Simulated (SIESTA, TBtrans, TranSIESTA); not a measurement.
# 5 layers of Rh in Cu(111), on the host's in-plane sites (relaxed at zero bias, lead layers held): electron transport, part 3 of 4

A study of how the conductance of 5 layers of Rh in Cu(111), on the host's in-plane sites (relaxed at zero bias, lead layers held) changes with the level of theory. The current runs along the third cell vector; the first and last atoms are layers of the leads.

SIESTA 5.4.2, TranSIESTA 5.4.2 and TBtrans 5.4.2; PBE, numerical atomic orbitals (DZP), PseudoDojo norm-conserving files converted to PSML; other levels are named step by step (the session's first sound run).

So far. Step 4 (The junction at zero bias): The cycle met its tolerances with 218 electrons missing, so this case is not a sound solution and its transmission is not used. The charge balance is the check that shows it. Step 5 (The junction at zero bias, case periodic cell): Counted from each run's Fermi level, the end layer's on-site energies lie 0.045 eV from those of the bulk electrode, a small step on average.

In doubt: a PseudoDojo file used here is known to give poor structures and forces (steps 6, 7, 8), which bears on pressures, cells, forces and phonons.

### 6. T(E) at 0 V

This step: PBE, numerical atomic orbitals (DZP), PseudoDojo norm-conserving files converted to PSML; Hamiltonian of the periodic cell between leads' self-energies (TBtrans 5.4.2).

T(E) comes from the Green function of the saved Hamiltonian with both leads attached, energy by energy.

TBT.fdf

```
TS.Voltage 0 eV
TBT.HS DEV.TSHS
%block TBT.k
  20 0 0 0.0
  0 20 0 0.0
  0 0 1 0.0
%endblock TBT.k
%block TBT.Contour.line
  from -0.62 eV to 0.62 eV
  delta 0.04 eV
  method mid-rule
%endblock TBT.Contour.line
TBT.T.Bulk true
TBT.DOS.Gf true
TBT.T.Eig 0
TBT.Elecs.Eta 0.0001 eV
%include DEV.fdf
```

Started as:

```bash
OMP_NUM_THREADS=1 mpirun -n 4 tbtrans TBT.fdf > periodic.tbt0.out
```

Log:

```text
[set-up: chosen lines alone; mixer, timer, moment and ruler lines and repeats of a warning are left out throughout]
                           *  WELCOME TO TBtrans  *
reinit: Reading from file TBT.fdf
reinit: System Label: DEV
tbt: Number of transport k-points = 202
tbt: Electronic temperature (reference)             =  300.0000 K
tbt: No applied bias
tbt:           >> Electrodes <<
tbt: >> Left
tbt:   Chemical shift                               =    0.000000 eV
tbt:   Electronic temperature                       =  300.000000 K
tbt:   Electrode self-energy imaginary Eta          =  0.1000E-03 eV
tbt: >> Right
tbt:   Chemical shift                               =    0.000000 eV
tbt:   Electronic temperature                       =  300.000000 K
tbt:   Electrode self-energy imaginary Eta          =  0.1000E-03 eV
ts:              >> TBtrans contour <<
 Left principal cell is perfect!
 Right principal cell is perfect!
Region (12): [A]-device
  [ 4 -- 15 ]
  [ 1 -- 3 ]
  [ 4 -- 6 ]
  [ 16 -- 18 ]
  [ 13 -- 15 ]
Region (5): [TRI] device region
tbt: [memory] sum of electrode and sparse: 6.164 MB
tbt: Estimated file size of DEV.TBT.nc: 8.253 MB
[...]
Currents (ensure entire Fermi function window):
Left -> Right, V [V] / I [A]:  0.00000     V /  0.00000     A
Left -> Right, V [V] / P [W]:  0.00000     V /  0.00000     W
```

Wall time 48 s (4 MPI ranks of Arm Neoverse V1, shared host); peak memory 0.19 GiB.

This step gave:

| Item | Value |
| --- | --- |
| transmission at the Fermi level | 0.6462 |
| open channels of the lead | 0.8022 |
| conductance | 0.6398 G₀ |
| conductance per area | 8.64e14 S/m² |

One spin. Transmission against energy, zero at the Fermi level:

```csv
energy (eV),transmission
-0.600,0.605
-0.560,0.584
-0.520,0.561
-0.480,0.593
-0.440,0.555
-0.400,0.520
-0.360,0.515
-0.320,0.510
-0.280,0.499
-0.240,0.517
-0.200,0.519
-0.160,0.537
-0.120,0.552
-0.080,0.582
-0.040,0.628
0.000,0.646
0.040,0.674
0.080,0.639
0.120,0.614
0.160,0.581
0.200,0.527
0.240,0.600
0.280,0.601
0.320,0.617
0.360,0.545
0.400,0.523
0.440,0.500
0.480,0.469
0.520,0.485
0.560,0.520
0.600,0.567
```

At the mean Fermi level; k in fractions of b1, b2. Transmission by k, the first 40 of 202 rows:

```csv
k1,k2,weight,t
-0.45,1.74e-17,0.005,0.9188
-0.4,3.68e-18,0.005,0.9794
-0.35,-1.00e-17,0.005,0.8515
-0.3,1.25e-17,0.005,0.6904
-0.25,1.56e-17,0.005,0.9479
-0.2,1.84e-18,0.005,0.7715
-0.15,6.27e-18,0.005,0.4431
-0.1,9.21e-19,0.005,0.06097
-0.05,4.61e-19,0.005,1.22e-11
0,0,0.0025,2.06e-12
0.5,-3.11e-17,0.0025,0.1807
-0.45,0.05,0.005,0.6752
-0.4,0.05,0.005,0.8886
-0.35,0.05,0.005,0.9596
-0.3,0.05,0.005,0.9982
-0.25,0.05,0.005,0.9176
-0.2,0.05,0.005,0.6754
-0.15,0.05,0.005,0.5846
-0.1,0.05,0.005,0.5304
-0.05,0.05,0.005,2.03e-9
0,0.05,0.005,1.22e-11
0.05,0.05,0.005,1.22e-11
0.1,0.05,0.005,2.00e-9
0.15,0.05,0.005,0.5303
0.2,0.05,0.005,0.5846
0.25,0.05,0.005,0.676
0.3,0.05,0.005,0.9181
0.35,0.05,0.005,0.9978
0.4,0.05,0.005,0.9599
0.45,0.05,0.005,0.8885
0.5,0.05,0.005,0.6746
-0.45,0.1,0.005,0.01451
-0.4,0.1,0.005,0.2127
-0.35,0.1,0.005,0.9919
-0.3,0.1,0.005,0.9957
-0.25,0.1,0.005,0.7242
-0.2,0.1,0.005,0.8836
-0.15,0.1,0.005,0.9785
-0.1,0.1,0.005,0.9235
-0.05,0.1,0.005,0.5303
```

Mulliken DOS an atom, one spin over height of the atomic layer and energy from the Fermi level.

Values in states/eV, 22 rows by 12 columns, each cell a mean:
```
0.31 0.10 0.12 0.46 0.60 0.52 0.61 0.45 0.12 0.13 0.14 0.78
0.28 0.10 0.10 0.34 0.35 0.32 0.36 0.31 0.10 0.12 0.11 0.71
0.27 0.11 0.10 0.52 0.49 0.52 0.50 0.51 0.10 0.12 0.12 0.67
0.25 0.11 0.09 0.31 0.42 0.39 0.42 0.30 0.10 0.12 0.12 0.59
0.26 0.12 0.10 0.35 0.46 0.44 0.47 0.37 0.10 0.12 0.12 0.54
0.32 0.12 0.12 0.62 0.91 0.82 0.87 0.62 0.12 0.13 0.13 0.68
0.34 0.13 0.13 0.42 0.42 0.47 0.42 0.42 0.13 0.14 0.13 0.53
0.34 0.13 0.14 0.65 0.64 0.77 0.64 0.66 0.14 0.14 0.14 0.67
0.36 0.14 0.16 1.44 1.13 0.91 1.13 1.44 0.16 0.14 0.15 0.84
0.37 0.14 0.16 0.96 0.71 0.73 0.71 0.96 0.16 0.14 0.15 0.70
0.55 0.15 0.15 0.45 0.48 0.46 0.48 0.45 0.14 0.15 0.16 0.66
0.40 0.19 0.18 0.41 0.58 0.51 0.57 0.41 0.16 0.16 0.17 0.68
0.42 0.19 0.18 0.45 0.39 0.37 0.39 0.45 0.17 0.20 0.20 0.74
0.35 0.15 0.17 0.62 0.46 0.43 0.46 0.62 0.17 0.18 0.21 0.80
0.29 0.12 0.13 0.64 0.39 0.34 0.39 0.63 0.14 0.14 0.19 0.83
0.26 0.11 0.13 0.60 0.36 0.36 0.37 0.59 0.13 0.13 0.16 0.83
0.23 0.11 0.12 0.56 0.30 0.35 0.31 0.55 0.13 0.12 0.13 0.77
0.22 0.11 0.15 0.60 0.37 0.33 0.36 0.61 0.15 0.12 0.13 0.65
0.23 0.12 0.13 0.45 0.24 0.40 0.24 0.45 0.13 0.12 0.13 0.70
0.26 0.16 0.19 0.42 0.32 0.39 0.32 0.42 0.19 0.17 0.16 0.73
0.22 0.13 0.16 0.52 0.44 0.38 0.44 0.52 0.16 0.14 0.14 0.72
0.23 0.14 0.15 0.39 0.40 0.34 0.40 0.39 0.15 0.14 0.15 0.73
```
Columns: height of the atomic layer (Å) from 7.43 to 32.2; rows upwards: energy from the Fermi level (eV) from -0.6 to 0.6.

One spin. The open channels of the lead by energy, zero at the Fermi level:

energy (eV), open channels of the lead and a bar from the least value:
```
   -0.600      0.712 ##
   -0.560      0.712 ##
   -0.520      0.697 
   -0.480      0.727 #####
   -0.440      0.727 #####
   -0.400      0.727 #####
   -0.360      0.727 #####
   -0.320      0.757 ##########
   -0.280      0.787 ###############
   -0.240      0.802 #################
   -0.200      0.802 ##################
   -0.160      0.802 ##################
   -0.120      0.802 ##################
   -0.080      0.802 ##################
   -0.040      0.802 ##################
    0.000      0.802 ##################
    0.040      0.802 ##################
    0.080      0.802 ##################
    0.120      0.802 ##################
    0.160      0.787 ###############
    0.200      0.787 ###############
    0.240      0.787 ###############
    0.280      0.787 ###############
    0.320      0.787 ###############
    0.360      0.787 ###############
    0.400      0.787 ###############
    0.440      0.817 ####################
    0.480      0.817 ####################
    0.520      0.817 ####################
    0.560      0.817 ####################
    0.600      0.877 ##############################
```

One spin; device region. The density of states, device by energy, zero at the Fermi level; read off at these points:

```csv
energy (eV),"density of states, device (states/eV)"
-0.600,3.73
-0.560,3.24
-0.520,4.53
-0.480,3.73
-0.440,3.05
-0.400,3.66
-0.360,3.84
-0.320,3.55
-0.280,3.91
-0.240,4.09
-0.200,4.08
-0.160,4.87
-0.120,4.37
-0.080,4.04
-0.040,4.25
0.000,4.75
0.040,4.04
0.080,4.27
0.120,11.5
0.160,4.72
0.200,5.33
0.240,3.82
0.280,3.44
0.320,6.41
0.360,3.45
0.400,3.08
0.440,3.34
0.480,4.40
0.520,2.88
0.560,3.65
0.600,4.62
```

The conductance is 0.640 G0. The layers next to the electrodes carry up to 4.8 times the density of states of their neighbours, as a mean over the energy window, which a clean join to the bulk electrodes would not give, so these densities of states aren't the junction's own. In two junctions of this kind that were run again with their own Hamiltonian in the electrode layers, the excess vanished and the conductance moved by 4 and 5 % (one of them with a smaller broadening too); single k-points can move more. By hand: With G0 = 2e²/h = 77.48 µS, G = 0.640 × 77.48 µS = 49.6 µS, a resistance of 20.2 kΩ a cell. Per area that is a resistance of 0.00116 Ω µm², or 0.234 fΩ m² once the contact resistance of the lead's 0.8022 channels (thermal mean) is taken off.

### 7. The junction at zero bias, case basis SZP, periodic cell

This step: PBE, numerical atomic orbitals (SZP), PseudoDojo norm-conserving files converted to PSML; periodic run of the junction (SIESTA 5.4.2).

Changed here: basis SZP, periodic cell. A smaller basis is cheaper as a rule and a larger one more complete; the conductance shows what that is worth. The electrode was run again at this level first.

DEV.fdf

```
SystemLabel DEV
NumberOfAtoms 18
NumberOfSpecies 2
%block ChemicalSpeciesLabel
  1 29 Cu
  2 45 Rh
%endblock ChemicalSpeciesLabel
LatticeConstant 1.0 Ang
%block LatticeVectors
  2.573869 0.000000 0.000000
  1.286934 2.229036 0.000000
  0.000000 0.000000 39.560821
%endblock LatticeVectors
AtomicCoordinatesFormat Ang
%block AtomicCoordinatesAndAtomicSpecies
  0.000000 0.000000 1.050777 1
  1.286934 0.743012 3.152332 1
  2.573869 1.486024 5.253887 1
  -0.000006 -0.000003 7.434795 1
  1.286918 0.743002 9.636356 1
  2.573877 1.486029 11.841666 1
  0.000414 0.000242 14.099892 2
  1.286830 0.742955 16.412477 2
  2.573860 1.486002 18.730105 2
  0.000017 0.000014 21.048792 2
  1.287081 0.743103 23.358761 2
  2.573846 1.486011 25.615665 1
  0.000024 0.000013 27.821226 1
  1.286940 0.743016 30.022455 1
  2.573867 1.486023 32.180259 1
  0.000000 0.000000 34.306934 1
  1.286934 0.743012 36.408489 1
  2.573869 1.486024 38.510044 1
%endblock AtomicCoordinatesAndAtomicSpecies
XC.Functional GGA
XC.Authors PBE
PAO.BasisSize SZP
PAO.EnergyShift 0.01 Ry
PAO.SplitNorm 0.15
Mesh.Cutoff 300 Ry
ElectronicTemperature 300 K
Spin non-polarized
MaxSCFIterations 200
SCF.MustConverge true
SCF.DM.Tolerance 0.0001
SCF.H.Tolerance 0.001 eV
SCF.Mixer.Method Pulay
SCF.Mixer.Weight 0.05
SCF.Mixer.History 10
WriteMullikenPop 1
%block kgrid.MonkhorstPack
  10 0 0 0.0
  0 10 0 0.0
  0 0 2 0.0
%endblock kgrid.MonkhorstPack
%block TS.Elecs
  Left
  Right
%endblock TS.Elecs
%block TS.Elec.Left
  HS ELEC.TSHS
  DM-init bulk
  chemical-potential Left
  semi-inf-direction -A3
  electrode-position 1
  bulk true
  Eta 0.0001 eV
  Out-of-core true
  tbt.Out-of-core false
%endblock TS.Elec.Left
%block TS.Elec.Right
  HS ELEC.TSHS
  DM-init bulk
  chemical-potential Right
  semi-inf-direction +A3
  electrode-position end -1
  bulk true
  Eta 0.0001 eV
  Out-of-core true
  tbt.Out-of-core false
%endblock TS.Elec.Right
%block TS.ChemPots
  Left
  Right
%endblock TS.ChemPots
%block TS.ChemPot.Left
  mu V/2
  contour.eq
    begin
      C-Left
      T-Left
    end
%endblock TS.ChemPot.Left
%block TS.Contour.C-Left
  part circle
  from -130.0 eV + V/2 to -10 kT + V/2
  points 40
  method g-legendre
%endblock TS.Contour.C-Left
%block TS.Contour.T-Left
  part tail
  from prev to inf
  points 10
  method g-fermi
%endblock TS.Contour.T-Left
%block TS.ChemPot.Right
  mu -V/2
  contour.eq
    begin
      C-Right
      T-Right
    end
%endblock TS.ChemPot.Right
%block TS.Contour.C-Right
  part circle
  from -130.0 eV - V/2 to -10 kT - V/2
  points 40
  method g-legendre
%endblock TS.Contour.C-Right
%block TS.Contour.T-Right
  part tail
  from prev to inf
  points 10
  method g-fermi
%endblock TS.Contour.T-Right
TS.Elecs.Neglect.Principal true
TS.Contours.Eq.Pole 2.5 eV
%block TS.Contours.nEq
  neq
%endblock TS.Contours.nEq
%block TS.Contour.nEq.neq
  part line
  from -|V|/2 - 5 kT to |V|/2 + 5 kT
  delta 0.02 eV
  method mid-rule
%endblock TS.Contour.nEq.neq
Diag.ParallelOverK true
SaveElectrostaticPotential true
DM.UseSaveDM true
SolutionMethod diagon
TS.HS.Save true
```

Started as:

```bash
OMP_NUM_THREADS=1 mpirun -n 4 siesta DEV.fdf > szp.scf0.out
```

Log:

```text
[...]
initatomlists: Number of atoms, orbitals, and projectors:     18   234   324
siesta: k-grid: Number of k-points = 116
Attempting to read DM from file... Failed...
InitMesh: MESH = 24 x 24 x 432 = 248832
[...]
iscf     Eharris(eV)        E_KS(eV)     FreeEng(eV)     dDmax    Ef(eV) dHmax(eV)
[...]
scf:   44   -83005.254363   -83005.254363   -83005.274531  0.000024 -1.774421  0.002268
   scf:   45   -83005.254361   -83005.254362   -83005.274531  0.000011 -1.774545  0.001132
   scf:   46   -83005.254362   -83005.254362   -83005.274531  0.000009 -1.774552  0.001119
   scf:   47   -83005.254362   -83005.254362   -83005.274531  0.000003 -1.774553  0.000773
[...]
SCF Convergence by DM+H criterion
max |DM_out - DM_in|         :     0.0000032844
max |H_out - H_in|      (eV) :     0.0007734565
SCF cycle converged after 47 iterations
siesta:         Total =  -83005.254362
siesta:         Fermi =      -1.774553
Job completed
```

The job ended after 2.3 min (4 MPI ranks; peak memory 0.85 GiB).

Counted from each run's Fermi level, the end layer's on-site energies lie 0.057 eV from those of the bulk electrode, a step that scatters a little.

### 8. Transmission at zero bias

This step: PBE, numerical atomic orbitals (SZP), PseudoDojo norm-conserving files converted to PSML; Hamiltonian of the periodic cell between leads' self-energies (TBtrans 5.4.2).

TBT.fdf is that of step 6.

Started as:

```bash
OMP_NUM_THREADS=1 mpirun -n 4 tbtrans TBT.fdf > szp.tbt0.out
```

Log:

```text
[set-up: chosen lines alone; mixer, timer, moment and ruler lines and repeats of a warning are left out throughout]
                           *  WELCOME TO TBtrans  *
reinit: Reading from file TBT.fdf
reinit: System Label: DEV
tbt: Number of transport k-points = 202
tbt: Electronic temperature (reference)             =  300.0000 K
tbt: No applied bias
tbt:           >> Electrodes <<
tbt: >> Left
tbt:   Chemical shift                               =    0.000000 eV
tbt:   Electronic temperature                       =  300.000000 K
[...]
tbt:   Electronic temperature                       =  300.000000 K
tbt:   Electrode self-energy imaginary Eta          =  0.1000E-03 eV
ts:              >> TBtrans contour <<
 Left principal cell is perfect!
 Right principal cell is perfect!
Region (12): [A]-device
  [ 4 -- 15 ]
  [ 1 -- 3 ]
  [ 4 -- 6 ]
  [ 16 -- 18 ]
  [ 13 -- 15 ]
Region (4): [TRI] device region
tbt: [memory] sum of electrode and sparse: 3.976 MB
tbt: Estimated file size of DEV.TBT.nc: 5.673 MB
[...]
Currents (ensure entire Fermi function window):
Left -> Right, V [V] / I [A]:  0.00000     V /  0.00000     A
Left -> Right, V [V] / P [W]:  0.00000     V /  0.00000     W
```

It took 19 s on 4 MPI ranks; peak memory 0.19 GiB.

One spin. Table of transmission by energy, zero at the Fermi level:

```csv
energy (eV),transmission
-0.600,0.567
-0.560,0.571
-0.520,0.530
-0.480,0.547
-0.440,0.530
-0.400,0.491
-0.360,0.490
-0.320,0.503
-0.280,0.485
-0.240,0.480
-0.200,0.468
-0.160,0.510
-0.120,0.509
-0.080,0.513
-0.040,0.583
0.000,0.605
0.040,0.643
0.080,0.606
0.120,0.592
0.160,0.551
0.200,0.494
0.240,0.547
0.280,0.548
0.320,0.547
0.360,0.475
0.400,0.466
0.440,0.445
0.480,0.446
0.520,0.464
0.560,0.525
0.600,0.589
```

The conductance is 0.599 G0, 6.4 % under that of the case periodic cell. The layers next to the electrodes carry up to 3.0 times the density of states of their neighbours, as a mean over the energy window, which a clean join to the bulk electrodes would not give, so these densities of states aren't the junction's own. In two junctions of this kind that were run again with their own Hamiltonian in the electrode layers, the excess vanished and the conductance moved by 4 and 5 % (one of them with a smaller broadening too); single k-points can move more. Per area that is a resistance of 0.00124 Ω µm², or 0.313 fΩ m² once the contact resistance of the lead's 0.8022 channels (thermal mean) is taken off.

### 9. Self-consistent junction, 0 V, case functional LDA, periodic cell

This step: LDA, numerical atomic orbitals (DZP), PseudoDojo norm-conserving files converted to PSML; periodic run of the junction (SIESTA 5.4.2).

Changed here: functional LDA, periodic cell. The functional moves the levels of the channel against the Fermi level. The electrode was run again at this level first.

DEV.fdf: that of step 7 with these lines changed.

```diff
@@ -34,5 +34,5 @@
 %endblock AtomicCoordinatesAndAtomicSpecies
-XC.Functional GGA
-XC.Authors PBE
-PAO.BasisSize SZP
+XC.Functional LDA
+XC.Authors PW92
+PAO.BasisSize DZP
 PAO.EnergyShift 0.01 Ry
```

Started as:

```bash
OMP_NUM_THREADS=1 mpirun -n 4 siesta DEV.fdf > lda.scf0.out
```

Log:

```text
[...]
initatomlists: Number of atoms, orbitals, and projectors:     18   342   324
siesta: k-grid: Number of k-points = 116
Attempting to read DM from file... Failed...
InitMesh: MESH = 24 x 24 x 432 = 248832
[...]
iscf     Eharris(eV)        E_KS(eV)     FreeEng(eV)     dDmax    Ef(eV) dHmax(eV)
[...]
scf:   35   -82961.394311   -82961.394311   -82961.415404  0.000031 -2.087662  0.002015
   scf:   36   -82961.394313   -82961.394312   -82961.415405  0.000031 -2.087690  0.001219
   scf:   37   -82961.394314   -82961.394313   -82961.415405  0.000023 -2.087723  0.001001
   scf:   38   -82961.394315   -82961.394314   -82961.415405  0.000031 -2.087709  0.000903
[...]
SCF Convergence by DM+H criterion
max |DM_out - DM_in|         :     0.0000305378
max |H_out - H_in|      (eV) :     0.0009030050
SCF cycle converged after 38 iterations
siesta:         Total =  -82961.394314
siesta:         Fermi =      -2.087709
Job completed
```

Run time: 4 min. Hardware: 4 MPI ranks; peak memory 0.95 GiB.

Counted from each run's Fermi level, the end layer's on-site energies lie 0.048 eV from those of the bulk electrode, a small step on average.

### 10. T(E) at 0 V (run 2)

This step: LDA, numerical atomic orbitals (DZP), PseudoDojo norm-conserving files converted to PSML; Hamiltonian of the periodic cell between leads' self-energies (TBtrans 5.4.2).

TBT.fdf is that of step 8.

Started as:

```bash
OMP_NUM_THREADS=1 mpirun -n 4 tbtrans TBT.fdf > lda.tbt0.out
```

Log:

```text
[set-up: chosen lines alone; mixer, timer, moment and ruler lines and repeats of a warning are left out throughout]
                           *  WELCOME TO TBtrans  *
reinit: Reading from file TBT.fdf
reinit: System Label: DEV
tbt: Number of transport k-points = 202
tbt: Electronic temperature (reference)             =  300.0000 K
tbt: No applied bias
tbt:           >> Electrodes <<
tbt: >> Left
tbt:   Chemical shift                               =    0.000000 eV
tbt:   Electronic temperature                       =  300.000000 K
[...]
tbt:   Electronic temperature                       =  300.000000 K
tbt:   Electrode self-energy imaginary Eta          =  0.1000E-03 eV
ts:              >> TBtrans contour <<
 Left principal cell is perfect!
 Right principal cell is perfect!
Region (12): [A]-device
  [ 4 -- 15 ]
  [ 1 -- 3 ]
  [ 4 -- 6 ]
  [ 16 -- 18 ]
  [ 13 -- 15 ]
Region (5): [TRI] device region
tbt: [memory] sum of electrode and sparse: 6.083 MB
tbt: Estimated file size of DEV.TBT.nc: 8.253 MB
[...]
Currents (ensure entire Fermi function window):
Left -> Right, V [V] / I [A]:  0.00000     V /  0.00000     A
Left -> Right, V [V] / P [W]:  0.00000     V /  0.00000     W
```

The job ended after 57 s (4 MPI ranks; peak memory 0.21 GiB).

One spin. The transmission by energy, zero at the Fermi level:

```csv
energy (eV),transmission
-0.600,0.594
-0.560,0.586
-0.480,0.570
-0.440,0.537
-0.360,0.516
-0.320,0.505
-0.240,0.495
-0.200,0.492
-0.160,0.509
-0.080,0.561
-0.040,0.620
0.000,0.637
0.040,0.657
0.080,0.619
0.160,0.583
0.200,0.526
0.240,0.609
0.320,0.595
0.360,0.561
0.440,0.494
0.480,0.455
0.560,0.505
0.600,0.545
```

The conductance is 0.628 G0, 1.9 % under that of the case periodic cell. The layers next to the electrodes carry up to 37 times the density of states of their neighbours, as a mean over the energy window, which a clean join to the bulk electrodes would not give, so these densities of states aren't the junction's own. In two junctions of this kind that were run again with their own Hamiltonian in the electrode layers, the excess vanished and the conductance moved by 4 and 5 % (one of them with a smaller broadening too); single k-points can move more. Per area that is a resistance of 0.00118 Ω µm², or 0.253 fΩ m² once the contact resistance of the lead's 0.7988 channels (thermal mean) is taken off.

(Continued in part 4 of 4.)

[Logs are printed without paths, hosts, clocks, repeated set-up lines and the standing remarks that a program may print on its own settings, such as how far it seeks lower states.]

[Hosts, paths, dates, database ids (printed as entryN), source tags and the programs' standing remarks are cut or masked in the printed files.]

[The hand estimate by Mott's formula is printed only where it lies within 25 % of the full integral.]
